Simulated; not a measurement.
**Photoemission of C(111) with F on 75 % of the top atoms and H on the rest**

Aim: core-level components, unfolded bands and work function of C(111) with F on 75 % of the top atoms and H on the rest.

Method: DFT, PBE, plane-wave PAW, default files, scalar-relativistic.

Report form: the programs' logs are mostly left out.

### Step 1. The structure

The cell holds 32 atoms: 3 F, 5 H and 24 C. Its edges and angles: a = 5.044 Å, b = 5.044 Å, c = 21.024 Å, α = 90.0°, β = 90.0°, γ = 60.0°. It derives from C. How the cell was made: terminated face; group: F; share of top atoms: 0.75; rest: H; oxygen in back bonds: 0; lower face: H. Regions: ad, 4 atoms (3 F and 1 H); L1, 4 atoms (4 C); L2, 4 atoms (4 C); L3, 4 atoms (4 C); mid, 4 atoms (4 C); rest, 12 atoms (8 C and 4 H). Vacuum lies along c.

### Step 2. Relaxation

The cut or typed positions aren't at rest, and spectra shift with geometry, so the relaxation comes first. 12 atoms are held to stand for the bulk. A dipole correction cancels the field between unlike faces.

File input.yaml:

```yaml
crystal:
  lattice:
    - [5.044499777, 0.0, 0.0]
    - [2.5222498885, 4.3686649563, 0.0]
    - [0.0, 0.0, 21.0236689229]
  atoms:
    - { symbol: F, position: [0.0, 0.0, 0.667041941] }
    - { symbol: F, position: [0.5, 0.0, 0.667041941] }
    - { symbol: F, position: [0.0, 0.5, 0.667041941] }
    - { symbol: H, position: [0.5, 0.5, 0.654674927] }
    - { symbol: C, position: [0.0, 0.0, 0.606158182] }
    - { symbol: C, position: [0.5, 0.0, 0.606158182] }
    - { symbol: C, position: [0.0, 0.5, 0.606158182] }
    - { symbol: C, position: [0.5, 0.5, 0.606158182] }
[... 20 atom lines left out ...]
    - { symbol: H, position: [0.0, 0.0, 0.332958059] }
    - { symbol: H, position: [0.5, 0.0, 0.332958059] }
    - { symbol: H, position: [0.0, 0.5, 0.332958059] }
    - { symbol: H, position: [0.5, 0.5, 0.332958059] }
kpoints:
  mp_grid: { grid: [6, 6, 1] }
scf:
  occupations: { method: fermi_dirac, width: 0.02 }
  n_extra_bands: 23
hamiltonian:
  xc: pbe
  pseudopotentials: { kind: paw }
output:
  forces: true
  write_potential: true
  volumetric_format: []
efield:
  axis: 3
  dipole_correction: true
relax:
  f_tol: 0.03
  max_steps: 70
  constraints: [{ sites: [20, 21, 22, 23, 24, 25, 26, 27, 28, 29, 30, 31] }]
```

Started as:

```sh
> dft run input.yaml --threads 4 --pin off --max-ram 11264MiB --backend cpu --events-out ev --progress --plain --runs-dir out
```

Elapsed: 34 s, on 4 threads of Arm Neoverse V1, shared host; peak memory 1.1 GiB; 2.1 min of CPU time.

Relaxation path:

| step | energy less that of the first step (eV) | largest force component (eV/Å) |
| --- | --- | --- |
| 1 | 0.0000 | 4.8456 |
| 2 | -0.6262 | 2.1355 |
| 3 | -0.7690 | 0.5060 |
| 4 | -0.7786 | 0.0589 |
| 5 | -0.7788 | 0.0114 |

Forces are held to the 6 operations that the run works with; a distortion that breaks them can't arise in this run.

The atoms that moved most (Å):

| atom | dx | dy | dz | length |
| --- | --- | --- | --- | --- |
| F1 | -0.001 | 0.000 | 0.095 | 0.095 |
| F2 | 0.001 | 0.000 | 0.095 | 0.095 |
| F3 | 0.000 | 0.001 | 0.095 | 0.095 |
| H4 | 0.000 | 0.000 | 0.079 | 0.079 |
| C10 | 0.005 | 0.003 | 0.010 | 0.012 |
| C9 | -0.005 | 0.003 | 0.010 | 0.012 |
| C12 | 0.000 | -0.006 | 0.010 | 0.012 |
| C5 | 0.002 | 0.001 | -0.009 | 0.009 |

Numbers from this step:

```
free energy                                                         : -8522.9068 eV
Fermi energy                                                        : 2.153 eV
symmetry operations                                                 : 6
gap on the k-mesh                                                   : 2.715 eV
ionisation potential, upper face                                    : 7.197 eV
upper vacuum level less the lowest empty level (Kohn–Sham affinity) : 4.483 eV
ionisation potential, lower face                                    : 3.513 eV
```

The relaxation ends 24 meV an atom lower, with a largest force component of 0.011 eV/Å on the free atoms.

### Step 3. Bands by layer

This is the main run. States are solved along the surface zone's path and weighed by where they lie along the normal, since photoemission sees the top layers. The cell holds 4 small cells, so the bands are unfolded.

File input.yaml:

```yaml
crystal:
  lattice:
    - [5.044499777, 0.0, 0.0]
    - [2.5222498885, 4.3686649563, 0.0]
    - [0.0, 0.0, 21.0236689229]
  atoms:
    - { symbol: F, position: [-0.0001120926, -0.0001120926, 0.671556449] }
    - { symbol: F, position: [0.5002241852, -0.0001120926, 0.671556449] }
    - { symbol: F, position: [-0.0001120926, 0.5002241852, 0.671556449] }
    - { symbol: H, position: [0.5, 0.5, 0.6584234304] }
    - { symbol: C, position: [0.0002935142, 0.0002935142, 0.6057251508] }
    - { symbol: C, position: [0.4994129717, 0.0002935142, 0.6057251508] }
    - { symbol: C, position: [0.0002935142, 0.4994129717, 0.6057251508] }
    - { symbol: C, position: [0.5, 0.5, 0.6062736574] }
[... 20 atom lines left out ...]
    - { symbol: H, position: [0.0, 0.0, 0.332958059] }
    - { symbol: H, position: [0.5, 0.0, 0.332958059] }
    - { symbol: H, position: [0.0, 0.5, 0.332958059] }
    - { symbol: H, position: [0.5, 0.5, 0.332958059] }
kpoints:
  mp_grid: { grid: [6, 6, 1] }
scf:
  occupations: { method: fermi_dirac, width: 0.02 }
  n_extra_bands: 23
hamiltonian:
  xc: pbe
  pseudopotentials: { kind: paw }
output:
  forces: true
  write_potential: true
  volumetric_format: []
  dos:
    projected:
      site_lists:
        adsorbate: [0, 1, 2, 3]
        layer_1: [4, 5, 6, 7]
        layer_2: [8, 9, 10, 11]
        layer_3: [12, 13, 14, 15]
        middle: [16, 17, 18, 19]
        other_layers: [20, 21, 22, 23, 24, 25, 26, 27, 28, 29, 30, 31]
    de: 0.05
    e_range: [-30, 12]
    method: { smearing: { sigma: 0.12, scheme: gaussian } }
  eigenstates:
    kpoints:
      - [0.33333333, -0.33333333, 0.0]
      - [0.25, -0.375, 0.0]
      - [0.16666667, -0.41666667, 0.0]
      - [0.08333333, -0.45833333, 0.0]
      - [0.0, 0.5, 0.0]
      - [-0.08333333, 0.45833333, 0.0]
      # [... 29 more points ...]
      - [0.25, 0.5, 0.0]
      - [0.29166667, -0.41666667, 0.0]
    e_range: [-8.0, 6.0]
    unfold:
      supercell_matrix: [[2, 0, 0], [0, 2, 0], [0, 0, 1]]
      layers:
        axis: 3
        edges: [0.142696, 0.438976, 0.439076, 0.561341, 0.561441, 0.861816]
efield:
  axis: 3
  dipole_correction: true
```

The job ended after 87 s (4 threads; peak memory 1.8 GiB).

Numbers from this step:

| Quantity | Value |
| --- | --- |
| Fermi energy | 2.145 eV |
| gap on the k-mesh | 2.716 eV |
| zero of energy | valence-band maximum |
| share of occupied states in no projected shell | 0.004 of the occupied states in the window |
| upper vacuum level less the lowest empty level (Kohn–Sham affinity) | 4.482 eV |
| ionisation potential, lower face | 3.514 eV |

A(k,E), total over k along the path and E. Zero: valence-band maximum.

Values in eV⁻¹, 12 rows by 16 columns, each cell a mean:
```
1.10 0.82 0.82 1.35 1.26 1.87 2.85 2.45 1.05 1.17 1.00 1.33 1.12 1.14 1.02 1.18
0.06 0.12 0.60 0.43 1.05 1.03 0.81 0.85 1.28 1.09 1.06 1.08 1.28 0.57 0.13 0.06
0.02 0.02 0.05 0.56 0.43 0.51 0.83 0.76 0.32 0.69 0.57 0.19 0.10 0.04 0.02 0.02
0.01 0.01 0.02 0.05 0.48 0.77 0.67 0.72 0.76 0.23 0.05 0.03 0.03 0.02 0.01 0.01
0.01 0.01 0.01 0.02 0.05 0.13 0.28 0.21 0.08 0.04 0.03 0.02 0.02 0.02 0.01 0.01
0.01 0.01 0.02 0.03 0.05 0.10 0.20 0.15 0.07 0.04 0.03 0.02 0.02 0.02 0.01 0.01
0.02 0.02 0.03 0.05 0.14 0.95 1.74 1.49 0.57 0.10 0.06 0.06 0.05 0.04 0.02 0.02
0.06 0.07 0.14 0.44 1.24 2.02 2.21 2.14 1.78 0.98 0.47 0.22 0.19 0.13 0.07 0.06
0.35 0.53 0.87 1.36 1.78 2.01 1.95 2.07 1.87 1.69 1.44 1.04 0.84 0.70 0.47 0.35
1.01 1.16 1.20 1.23 1.66 1.50 0.83 1.02 1.69 1.49 1.32 1.43 1.47 1.29 1.02 1.00
1.29 0.91 1.07 1.85 1.75 1.00 0.71 0.75 1.31 1.67 1.57 1.49 1.50 1.32 1.39 1.36
1.40 1.31 1.55 1.18 1.24 0.49 0.42 0.44 0.74 1.11 1.06 1.38 1.48 1.59 1.24 1.39
```
Columns: k along the path (Å⁻¹) from 0 to 3.93; rows upwards: E (eV) from -6.33 to 7.07.

A(k,E), top over k along the path and E. Zero: valence-band maximum.

Ten even steps from '_' (0.00 eV⁻¹) to '@' (1.35 eV⁻¹), each cell a mean:
```
--::....::::::::::--++%%@@@@**::::::::::::::::::::::....::--
__..........----::....::::::::............::::::::::......__
______________..::------::--------::::::......--::..________
____________________....::::..____......::::::..____________
____________________________________________________________
____________________________________________________________
____________________________________________________________
____________________________________________________________
____________________________________________________________
____________________________________________________________
____________________________________________________________
____________________..==##**::______________________________
__________________--**==----++==::__________________________
______________::==++++**++****++--==::..____________________
______....::--==**++++--==--==****--====------::::....______
....::::--==++**++==--========--++++==============----::....
++++++====++**------==------==----====--==--------======++++
++++++**++==::--====++++++++++++==--====::::::::::--==++++++
--------::::--==++****======++**++++==++++++==--========----
..::....::--==++==++::::::::::======++==--==++**++--::::::..
------------====++--..........::====--==++++==------..::::--
--::::::::--::==--..::::::::::..::::::::::--==++++++++::----
```
Columns: k along the path (Å⁻¹) from 0 to 3.93; rows upwards: E (eV) from -6.33 to 7.07.

A(k,E), middle over k along the path and E. Zero: valence-band maximum.

Values in eV⁻¹, 12 rows by 16 columns, each cell a mean:
```
0.35 0.22 0.20 0.31 0.40 0.54 0.83 0.70 0.25 0.20 0.19 0.30 0.24 0.40 0.31 0.37
0.02 0.03 0.06 0.05 0.14 0.17 0.15 0.16 0.23 0.29 0.28 0.37 0.55 0.21 0.04 0.02
0.01 0.00 0.01 0.02 0.02 0.03 0.05 0.05 0.03 0.06 0.12 0.07 0.04 0.01 0.01 0.01
0.00 0.00 0.00 0.01 0.02 0.04 0.04 0.04 0.04 0.02 0.01 0.01 0.01 0.01 0.00 0.00
0.00 0.00 0.00 0.01 0.01 0.01 0.03 0.02 0.01 0.01 0.01 0.01 0.01 0.00 0.00 0.00
0.00 0.00 0.00 0.01 0.01 0.03 0.06 0.04 0.02 0.01 0.01 0.01 0.01 0.00 0.00 0.00
0.00 0.00 0.01 0.01 0.04 0.32 0.56 0.49 0.19 0.03 0.01 0.01 0.01 0.01 0.00 0.00
0.01 0.01 0.03 0.13 0.36 0.50 0.56 0.50 0.48 0.29 0.11 0.04 0.03 0.02 0.01 0.01
0.05 0.10 0.21 0.34 0.50 0.76 0.90 0.93 0.62 0.45 0.46 0.28 0.19 0.13 0.07 0.05
0.16 0.25 0.27 0.34 0.53 0.49 0.10 0.20 0.57 0.48 0.32 0.46 0.51 0.43 0.23 0.16
0.37 0.26 0.34 0.60 0.52 0.22 0.13 0.13 0.33 0.50 0.48 0.34 0.30 0.31 0.40 0.39
0.49 0.42 0.48 0.28 0.40 0.10 0.09 0.09 0.21 0.30 0.33 0.43 0.44 0.37 0.37 0.50
```
Columns: k along the path (Å⁻¹) from 0 to 3.93; rows upwards: E (eV) from -6.33 to 7.07.

A(k,E), bottom over k along the path and E. Zero: valence-band maximum.

Values in eV⁻¹, 12 rows by 16 columns, each cell a mean:
```
0.47 0.43 0.33 0.37 0.34 0.53 0.75 0.66 0.32 0.43 0.44 0.67 0.52 0.42 0.46 0.51
0.02 0.05 0.48 0.28 0.29 0.22 0.14 0.15 0.32 0.30 0.51 0.42 0.38 0.19 0.04 0.02
0.01 0.01 0.04 0.51 0.35 0.19 0.27 0.26 0.14 0.57 0.37 0.06 0.03 0.01 0.01 0.01
0.00 0.00 0.01 0.04 0.42 0.65 0.53 0.59 0.66 0.19 0.02 0.01 0.01 0.01 0.00 0.00
0.00 0.00 0.01 0.01 0.03 0.09 0.21 0.15 0.05 0.02 0.01 0.01 0.01 0.00 0.00 0.00
0.00 0.00 0.01 0.01 0.02 0.03 0.06 0.05 0.02 0.01 0.01 0.01 0.01 0.00 0.00 0.00
0.00 0.00 0.01 0.01 0.03 0.21 0.47 0.37 0.12 0.02 0.01 0.01 0.01 0.01 0.00 0.00
0.01 0.01 0.02 0.08 0.29 0.74 0.93 0.90 0.56 0.20 0.06 0.02 0.02 0.01 0.01 0.01
0.02 0.04 0.14 0.26 0.57 0.68 0.48 0.57 0.65 0.57 0.42 0.17 0.11 0.07 0.03 0.02
0.07 0.19 0.24 0.39 0.56 0.31 0.07 0.12 0.46 0.42 0.42 0.54 0.54 0.37 0.13 0.07
0.62 0.34 0.39 0.67 0.51 0.19 0.17 0.17 0.29 0.46 0.41 0.48 0.51 0.48 0.56 0.64
0.42 0.47 0.61 0.40 0.29 0.12 0.11 0.11 0.17 0.37 0.30 0.32 0.40 0.58 0.49 0.41
```
Columns: k along the path (Å⁻¹) from 0 to 3.93; rows upwards: E (eV) from -6.33 to 7.07.

Peaks of A(k,E) at the labelled points: for each region the eleven nearest the zero at most, each over 6 % of that point's highest, less those above the energy where the solved bands run out; weight and spread sum the levels within three half widths or 0.3 eV, so near peaks share levels. Peaks of the spectral function, the first 40 of 107 rows:

| point | weight on | E (eV) | A (1/eV) | weight near the peak | rms spread of levels (eV) |
| --- | --- | --- | --- | --- | --- |
| K | total | -5.74 | 2.118 | 1.321 | 0.196 |
| K | total | -5.1 | 3.263 | 2.068 | 0.139 |
| K | total | -4.06 | 1.215 | 0.535 | 0.07 |
| K | total | -3.52 | 1.316 | 1.045 | 0.223 |
| K | total | -3.08 | 1.434 | 1.149 | 0.239 |
| K | total | 6.7 | 1.866 | 1.752 | 0.166 |
| K | total | 7 | 2.415 | 1.77 | 0.169 |
| K | top | -5.74 | 0.858 | 0.54 | 0.184 |
| K | top | -5.18 | 0.401 | 0.237 | 0.158 |
| K | top | -4.06 | 0.837 | 0.38 | 0.065 |
| K | top | -3.52 | 1.127 | 0.896 | 0.224 |
| K | top | -3.08 | 1.163 | 0.983 | 0.24 |
| K | top | -2.16 | 0.128 | 0.052 | 0.204 |
| K | top | -1.6 | 0.077 | 0.038 | 0.192 |
| K | top | 6.68 | 0.693 | 0.399 | 0.128 |
| K | middle | -5.74 | 0.886 | 0.521 | 0.158 |
| K | middle | -5.22 | 0.989 | 0.673 | 0.145 |
| K | middle | -4.04 | 0.26 | 0.118 | 0.082 |
| K | middle | -3.52 | 0.126 | 0.126 | 0.196 |
| K | middle | -3.08 | 0.236 | 0.141 | 0.205 |
| K | middle | 6.68 | 0.747 | 0.533 | 0.161 |
| K | middle | 6.98 | 0.544 | 0.537 | 0.165 |
| K | bottom | -5.08 | 1.986 | 1.152 | 0.12 |
| K | bottom | -4.1 | 0.124 | 0.039 | 0.132 |
| K | bottom | 7.02 | 1.599 | 0.825 | 0.1 |
| Γ | total | -4.88 | 1.274 | 0.562 | 0.037 |
| Γ | total | -4.22 | 1.066 | 0.43 | 0.046 |
| Γ | total | -3.46 | 1.262 | 0.773 | 0.139 |
| Γ | total | -2.48 | 1.693 | 0.553 | 0 |
| Γ | total | -1.98 | 4.829 | 2.707 | 0.093 |
| Γ | total | -0.92 | 4.287 | 1.901 | 0 |
| Γ | total | 0 | 4.264 | 1.935 | 0 |
| Γ | total | 2.72 | 2.169 | 0.997 | 0 |
| Γ | total | 4.48 | 2.216 | 0.986 | 0 |
| Γ | total | 5.2 | 1.396 | 0.744 | 0.176 |
| Γ | total | 5.6 | 0.811 | 0.752 | 0.183 |
| Γ | top | -4.88 | 0.514 | 0.214 | 0.042 |
| Γ | top | -4.22 | 0.98 | 0.421 | 0.026 |
| Γ | top | -3.46 | 1.126 | 0.672 | 0.113 |
| Γ | top | -2.5 | 1 | 0.412 | 0 |

The DOS has structure finer than the step of the table below, so its rows give means over 1 eV, whole bins alone (the curve runs from -27.0 to 7.84 eV). Peaks (eV: height): total -10.2: 14.7, -5.9: 14.9, -5.3: 14.8, 7.1: 16.4; C 2p -6.7: 10.1, -5.9: 11.1, -5.3: 11.1, -4.4: 9.21; F 2p -4.1: 3.65, -3.6: 3.87, -3.1: 3.81, -2.6: 3.27; C 2s -15.6: 3.93, -14.7: 5.44, -11.1: 3.66, -10.2: 4.34; H 1s -4.3: 1.01, 4.7: 1.20, 5.6: 0.812, 7.7: 0.863.

The DOS by E, zero at the valence-band maximum; means over each step; values in states/eV/cell:

| E (eV) | total | C 2p | F 2p | C 2s | H 1s | F 2s |
| --- | --- | --- | --- | --- | --- | --- |
| -26 | 1.1e-4 | 1.3e-5 | 0 | 1.5e-5 | 0 | 7.9e-5 |
| -25 | 3.45 | 0.425 | 0.0873 | 0.351 | 0.00502 | 2.57 |
| -24 | 2.55 | 0.263 | 0.0635 | 0.194 | 7.0e-4 | 2.03 |
| -23 | 0 | 0 | 0 | 0 | 0 | 0 |
| -22 | 0 | 0 | 0 | 0 | 0 | 0 |
| -21 | 0.0668 | 0.00920 | 4.3e-5 | 0.0549 | 0.00145 | 6.7e-4 |
| -20 | 1.06 | 0.235 | 7.1e-4 | 0.788 | 0.0177 | 0.0102 |
| -19 | 1.59 | 0.504 | 0.00228 | 1.02 | 0.0267 | 0.0208 |
| -18 | 2.54 | 0.888 | 0.00669 | 1.53 | 0.0533 | 0.0444 |
| -17 | 2.72 | 1.06 | 0.00892 | 1.55 | 0.0458 | 0.0382 |
| -16 | 4.42 | 1.64 | 0.0270 | 2.57 | 0.0853 | 0.0766 |
| -15 | 4.52 | 1.71 | 0.0381 | 2.58 | 0.0901 | 0.0713 |
| -14 | 3.40 | 1.35 | 0.0381 | 1.87 | 0.0776 | 0.0476 |
| -13 | 3.08 | 1.39 | 0.0541 | 1.46 | 0.108 | 0.0494 |
| -12 | 3.96 | 2.39 | 0.0917 | 1.30 | 0.106 | 0.0429 |
| -11 | 5.99 | 3.72 | 0.215 | 1.71 | 0.200 | 0.0946 |
| -10 | 4.73 | 2.81 | 0.237 | 1.39 | 0.180 | 0.0707 |
| -9 | 4.14 | 2.78 | 0.328 | 0.837 | 0.140 | 0.0341 |
| -8 | 9.65 | 6.28 | 1.61 | 1.03 | 0.431 | 0.214 |
| -7 | 8.67 | 6.21 | 1.38 | 0.605 | 0.337 | 0.0868 |
| -6 | 10.9 | 7.99 | 1.64 | 0.669 | 0.497 | 0.0315 |
| -5 | 11.3 | 8.46 | 1.63 | 0.540 | 0.608 | 0.0130 |
| -4 | 11.6 | 7.54 | 3.11 | 0.375 | 0.563 | 0.00681 |
| -3 | 10.5 | 7.01 | 2.99 | 0.248 | 0.251 | 0.00347 |
| -2 | 7.94 | 5.39 | 2.04 | 0.150 | 0.319 | 0.00114 |
| -1 | 2.70 | 2.10 | 0.517 | 0.0458 | 0.0269 | 1.3e-4 |
| 0 | 0.471 | 0.424 | 0.0431 | 0.00101 | 4.9e-5 | 0 |
| 1 | 0 | 0 | 0 | 0 | 0 | 0 |
| 2 | 0.00129 | 1.7e-4 | 4.3e-6 | 4.0e-5 | 2.6e-4 | 0 |
| 3 | 1.01 | 0.128 | 0.00158 | 0.0476 | 0.219 | 4.3e-4 |
| 4 | 1.12 | 0.151 | 8.7e-4 | 0.0869 | 0.264 | 2.2e-4 |
| 5 | 4.16 | 1.24 | 0.0890 | 0.646 | 0.475 | 0.0311 |
| 6 | 8.49 | 3.44 | 0.329 | 1.50 | 0.531 | 0.0933 |
| 7 | 11.0 | 5.11 | 0.303 | 1.37 | 0.550 | 0.0811 |

Simulated valence spectra by photon energy, shown to 13 eV, since a deeper line would dwarf them at some energies; the 100 % can be that line's tail at the edge; this run's widths, added to any smearing of the DOS itself: Gaussian 0.15 eV, Lorentzian 0.05 eV plus 0.08 an eV of depth. Intensity against binding energy, zero at the valence-band maximum; values in % of the maximum within 13 eV:

| binding energy (eV) | 21.2 eV | 150 eV | 900 eV | 1486.7 eV | 5414.7 eV |
| --- | --- | --- | --- | --- | --- |
| -1 | 1.56 | 1.42 | 2.24 | 2.33 | 2.18 |
| 0 | 7.32 | 4.28 | 5.14 | 4.76 | 3.34 |
| 1 | 22.8 | 16.5 | 17.1 | 14.7 | 8.04 |
| 2 | 79.9 | 69.8 | 68.8 | 57.4 | 27.8 |
| 3 | 96.8 | 95.7 | 95.2 | 80.1 | 40.0 |
| 4 | 95.8 | 92.4 | 94.8 | 81.2 | 44.0 |
| 5 | 82.6 | 57.2 | 67.9 | 62.7 | 43.6 |
| 6 | 79.6 | 56.6 | 71.9 | 68.8 | 53.0 |
| 7 | 62.0 | 46.7 | 68.9 | 70.1 | 62.7 |
| 8 | 63.7 | 52.7 | 92.5 | 99.7 | 99.5 |
| 9 | 29.6 | 20.7 | 44.8 | 51.1 | 55.7 |
| 10 | 25.8 | 17.6 | 52.9 | 64.3 | 76.5 |
| 11 | 22.3 | 17.4 | 60.4 | 74.9 | 91.2 |
| 12 | - | 11.8 | 45.3 | 56.9 | 70.4 |

Maxima picked by a test of local sharpness, so broad peaks and shoulders can be missing; peaks within 0.45 eV of a curve's cut are left out. Valence peaks, by row, the first 40 of 67 rows:

| photon energy (eV) | binding energy (eV) | height (% of the maximum within 13 eV) | main shell | its share (%) |
| --- | --- | --- | --- | --- |
| 21.2 | 10.24 | 28.1 | C 2p | 73.12 |
| 21.2 | 7.785 | 65.53 | C 2p | 61.59 |
| 21.2 | 6.435 | 79.77 | C 2p | 63.34 |
| 21.2 | 5.785 | 81.68 | C 2p | 63.12 |
| 21.2 | 5.235 | 85.62 | C 2p | 64.15 |
| 21.2 | 4.135 | 97.18 | C 2p | 48.22 |
| 21.2 | 3.585 | 97.04 | F 2p | 54.48 |
| 21.2 | 3.085 | 100 | F 2p | 52.13 |
| 21.2 | 2.585 | 91.77 | F 2p | 50.46 |
| 21.2 | 2.185 | 91.88 | C 2p | 49.09 |
| 21.2 | 1.335 | 42.9 | C 2p | 57.21 |
| 21.2 | 0.7853 | 28.24 | C 2p | 69.01 |
| 21.2 | 0.2353 | 12.63 | C 2p | 74.69 |
| 150 | 24.59 | 47.03 | F 2s | 93.36 |
| 150 | 14.64 | 11.2 | C 2s | 53.19 |
| 150 | 10.29 | 19.19 | F 2p | 47.31 |
| 150 | 7.935 | 53.04 | F 2p | 75.39 |
| 150 | 6.535 | 58.21 | F 2p | 81.91 |
| 150 | 5.785 | 58.48 | F 2p | 84.43 |
| 150 | 5.235 | 59.18 | F 2p | 84.42 |
| 150 | 3.635 | 100 | F 2p | 93.73 |
| 150 | 3.085 | 99 | F 2p | 93.26 |
| 150 | 2.585 | 88.22 | F 2p | 92.95 |
| 150 | 2.285 | 86.7 | F 2p | 92.83 |
| 150 | 1.335 | 34.64 | F 2p | 89.65 |
| 150 | 0.7853 | 17.88 | F 2p | 84.27 |
| 150 | 0.2353 | 6.893 | F 2p | 79.9 |
| 900 | 24.59 | 256.8 | F 2s | 96.89 |
| 900 | 15.59 | 58.06 | C 2s | 70.9 |
| 900 | 14.69 | 59.63 | C 2s | 72.36 |
| 900 | 10.94 | 60.62 | C 2s | 56.24 |
| 900 | 10.34 | 60.84 | C 2s | 53.37 |
| 900 | 7.985 | 92.76 | F 2p | 38.2 |
| 900 | 6.585 | 79.19 | F 2p | 53.36 |
| 900 | 5.885 | 72.25 | F 2p | 60.2 |
| 900 | 5.235 | 70.6 | F 2p | 62.94 |
| 900 | 3.635 | 100 | F 2p | 83.36 |
| 900 | 3.085 | 98.63 | F 2p | 83.25 |
| 900 | 2.585 | 86.25 | F 2p | 84.56 |
| 900 | 2.285 | 84.71 | F 2p | 84.49 |

(Part 1 of 2 ends here.)

[Logs are printed without paths, hosts, clocks, repeated set-up lines and the standing remarks that a program may print on its own settings, such as how far it seeks lower states.]

[Hosts, paths, dates, database ids (printed as entryN), source tags and the programs' standing remarks are cut or masked in the printed files.]

[Maps of the electrostatic potential energy from the program leave out the sawtooth potential of an applied field or a dipole correction, so their vacuum need not be flat; work functions include it.]
